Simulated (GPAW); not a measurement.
# Settings that the conductance of a C chain with one bond drawn out by 1.4 Å needs, part 4 of 4

Wanted: a convergence study of zero-bias transport through a C chain with one bond drawn out by 1.4 Å, with run times.

GPAW 26.7.0; GPAW LCAO, PAW setups; Landauer transmission from Green's functions with principal layers (ASE), zero bias.

So far, transmission at the Fermi level (one spin): step 2 (the reference run) 0.0428; step 14 (k-points along the lead 29, n lead 3, period 3.84 Å) 0.0449; step 15 (k-points along the lead 18, n lead 5, period 6.4 Å) 0.0428; step 17 (varying the density threshold: conv = 0.1) 0.0426; step 18 (density threshold: conv = 0.01) 0.0426.

## (19) Density threshold: conv = 0.001

run.py reads:

```python
import json
import numpy as np
from ase import Atoms
from ase.transport.calculators import TransportCalculator
from gpaw import GPAW, FermiDirac
from gpaw.lcao.tools import get_lcao_hamiltonian
from scipy.linalg import eigh

# The junction with lead layers at both ends, along the third cell vector
device = Atoms(
    ['C', 'C', 'C', 'C', 'C', 'C', 'C', 'C', 'C', 'C', 'C', 'C'],
    positions=[
        [4.50000, 4.50000, 0.64000],
        [4.50000, 4.50000, 1.92000],
        [4.50000, 4.50000, 3.20000],
        [4.50000, 4.50000, 4.48000],
        [4.50000, 4.50000, 5.76000],
        [4.50000, 4.50000, 7.04000],
        [4.50000, 4.50000, 9.72000],
        [4.50000, 4.50000, 11.00000],
        [4.50000, 4.50000, 12.28000],
        [4.50000, 4.50000, 13.56000],
        [4.50000, 4.50000, 14.84000],
        [4.50000, 4.50000, 16.12000]],
    cell=[[9.0, 0.0, 0.0], [0.0, 9.0, 0.0], [0.0, 0.0, 16.76]],
    pbc=True)

# One principal layer of the lead: the first 4 atoms of the device
lead = Atoms(
    ['C', 'C', 'C', 'C'],
    positions=[
        [4.50000, 4.50000, 0.64000],
        [4.50000, 4.50000, 1.92000],
        [4.50000, 4.50000, 3.20000],
        [4.50000, 4.50000, 4.48000]],
    cell=[[9.0, 0.0, 0.0], [0.0, 9.0, 0.0], [0.0, 0.0, 5.12]],
    pbc=True)

settings = dict(mode='lcao', basis='dzp', xc='LDA', h=0.2,
                occupations=FermiDirac(0.1), maxiter=250,
                mixer=dict(beta=0.1, nmaxold=8, weight=100.0),
                convergence=dict(density=0.001))
energies = np.arange(-3, 3 + 1e-9, 0.075)
eta = 0.0001
n1, n2 = 1, 1
# k and -k transmit alike, so half of the mesh across the current serves
mesh = [(i, j) for i in range(n1) for j in range(n2) if (i, j) <= (-i % n1, -j % n2)]
weights = np.array([1 if (i, j) == (-i % n1, -j % n2) else 2 for i, j in mesh]) / (n1 * n2)

# [... helper functions left out ...]
fermi_lead = ground_state(lead, (1, 1, 22), 'lead.txt')
fermi_device = ground_state(device, (1, 1, 5), 'device.txt')
# [... loop over the mesh left out, but for ...]
        # Shift the lead onto the potential of the device's first layer
        shift = ((H[:, 0, 0] - H0[:, 0, 0]) / S0[0, 0]).real.mean()
# [...]
kT = 8.617333e-5 * 77
bias = [0.1, 0.2, 0.5, 1.0, 1.5, 2.0]
# [... integrals and printing left out ...]
```

Started as:

```
$ OMP_NUM_THREADS=1 OPENBLAS_NUM_THREADS=1 python run.py
```

The log of the run:

```text
basis functions: device 156, principal layer 52
Fermi level: lead -4.4531 eV, device -5.1292 eV; lead shifted by 0.2343 eV
largest coupling past the next layer 1.02e-04 eV, largest misfit of the first layer 0.145 eV
  E-E_F (eV)   T (one spin)  [channel counts left out]
    -3.000    3.7731e-03
    -2.925    4.1134e-03
    -2.850    4.4741e-03
[...]
2.925    6.6586e-02
     3.000    6.7805e-02
conductance at 77 K: 0.042894 G0 a cell; thermopower -0.6253 uV/K
current from the zero-bias T(E) at 0.1 V: 0.33227 uA
current from the zero-bias T(E) at 0.2 V: 0.66431 uA
current from the zero-bias T(E) at 0.5 V: 1.6566 uA
current from the zero-bias T(E) at 1.0 V: 3.2842 uA
current from the zero-bias T(E) at 1.5 V: 4.8598 uA
current from the zero-bias T(E) at 2.0 V: 6.3703 uA
```

It took 12 s on 1 thread of AMD EPYC 9R45, shared host; peak memory 0.54 GiB.

One spin. Table of transmission, zone mean by energy, zero at the Fermi level:

```
energy (eV)  transmission, zone mean
      -3.00                  0.00377
      -2.77                  0.00486
      -2.55                  0.00615
      -2.40                  0.00715
      -2.17                  0.00891
      -1.95                   0.0110
      -1.73                   0.0136
      -1.57                   0.0155
      -1.35                   0.0188
      -1.12                   0.0226
      -0.90                   0.0268
      -0.75                   0.0296
      -0.53                   0.0340
      -0.30                   0.0381
      -0.07                   0.0418
       0.00                   0.0429
       0.07                   0.0439
       0.30                   0.0466
       0.53                   0.0486
       0.75                   0.0501
       0.90                   0.0509
       1.12                   0.0518
       1.35                   0.0527
       1.57                   0.0537
       1.73                   0.0544
       1.95                   0.0558
       2.17                   0.0575
       2.40                   0.0597
       2.55                   0.0614
       2.77                   0.0643
       3.00                   0.0678
```

The conductance equals that of the base run to 0.2 %.

## (20) Density threshold: conv = 1e-06

Changes to run.py since step 19:

```diff
@@ -41,3 +41,3 @@
                 mixer=dict(beta=0.1, nmaxold=8, weight=100.0),
-                convergence=dict(density=0.001))
+                convergence=dict(density=1e-06))
 energies = np.arange(-3, 3 + 1e-9, 0.075)
```

The log of the run:

```text
basis functions: device 156, principal layer 52
Fermi level: lead -4.4526 eV, device -5.1279 eV; lead shifted by 0.2319 eV
largest coupling past the next layer 1.02e-04 eV, largest misfit of the first layer 0.146 eV
  E-E_F (eV)   T (one spin)  [channel counts left out]
    -3.000    3.7636e-03
    -2.925    4.1030e-03
    -2.850    4.4631e-03
[...]
2.925    6.6553e-02
     3.000    6.7770e-02
conductance at 77 K: 0.042838 G0 a cell; thermopower -0.6254 uV/K
current from the zero-bias T(E) at 0.1 V: 0.33184 uA
current from the zero-bias T(E) at 0.2 V: 0.66345 uA
current from the zero-bias T(E) at 0.5 V: 1.6545 uA
current from the zero-bias T(E) at 1.0 V: 3.2802 uA
current from the zero-bias T(E) at 1.5 V: 4.8544 uA
current from the zero-bias T(E) at 2.0 V: 6.3637 uA
```

It took 17 s on 1 thread; peak memory 0.55 GiB.

One spin. Table of transmission, zone mean by energy, zero at the Fermi level:

```
energy (eV)  transmission, zone mean
    -3.0000                  0.00376
    -2.7750                  0.00485
    -2.4750                  0.00663
    -2.2500                  0.00828
    -2.0250                   0.0103
    -1.7250                   0.0136
    -1.5000                   0.0166
    -1.2750                   0.0200
    -0.9750                   0.0253
    -0.7500                   0.0296
    -0.5250                   0.0339
    -0.2250                   0.0393
     0.0000                   0.0428
     0.2250                   0.0457
     0.5250                   0.0486
     0.7500                   0.0501
     0.9750                   0.0512
     1.2750                   0.0524
     1.5000                   0.0533
     1.7250                   0.0544
     2.0250                   0.0563
     2.2500                   0.0582
     2.4750                   0.0605
     2.7750                   0.0643
     3.0000                   0.0678
```

The conductance equals that of the base run to 0.2 %.

## (21) Convergence in the density threshold

The runs and the base run on one axis.

This step: convergence of the conductance (GPAW 26.7.0).

Conductance against log10 of the density threshold:

```
log10 of the density threshold  conductance (G₀)
                         -6.00            0.0428
                         -4.00            0.0428
                         -3.00            0.0429
                         -2.00            0.0426
                         -1.00            0.0426
```

## (22) Outcome

| Item | Value |
| --- | --- |
| conductance at the base settings | 0.0428 G₀ |
| range over the lead periods between scatterer and principal layer (0 to 6) | 0.0385 to 0.0483 G₀ |
| range over the broadening (1.0e-6 to 0.05 eV) | 0.0343 to 0.0428 G₀ |
| range over the periods in a principal layer (3 to 5) | 0.0428 to 0.0463 G₀ |
| range over the density threshold (1.0e-6 to 0.1) | 0.0426 to 0.0429 G₀ |

In words: At the base settings the conductance, averaged at 77 K, is 0.0428 G₀. In the lead periods between scatterer and principal layer, the last two values still differ by over 3 %, so convergence isn't shown. In the broadening, 0.001 eV already gives the conductance within 3 % of the finest value tried; currents at finite bias may need more. In the periods in a principal layer, 4 already gives the conductance within 3 % of the finest value tried; currents at finite bias may need more. In the density threshold, no value tried moves the conductance by 3 %. The thresholds 0.01 and 0.1 ended after the same number of SCF steps: the energy test stopped those runs, so they are one result, not a plateau. Over the ranges tried, the lead periods between scatterer and principal layer moves it most, counted as a ratio. The geometry was built from estimated bond lengths and not relaxed, so the numbers describe this model structure. The lead had to be shifted by 0.23 eV to meet the junction cell, whose ends are therefore not quite neutral; features of T(E) can be displaced by about as much. Energies count from the junction cell's Fermi level; in the run with T = 0.0428 there, the aligned lead's own level lies at 0.23 eV, where T interpolates to 0.0458; the finite cell leaves the answer open by at least that much. An evenly spaced straight chain is an idealisation: free chains tend to dimerise, zigzag or, where a band edge lies near the Fermi level, turn magnetic. The currents use the zero-bias T(E) throughout, which holds only while the bias is small against the distance to the nearest feature.

[Logs are printed without paths, hosts, clocks, repeated set-up lines and the standing remarks that a program may print on its own settings, such as how far it seeks lower states.]

[Hosts, paths, dates, database ids (printed as entryN), source tags and the programs' standing remarks are cut or masked in the printed files.]
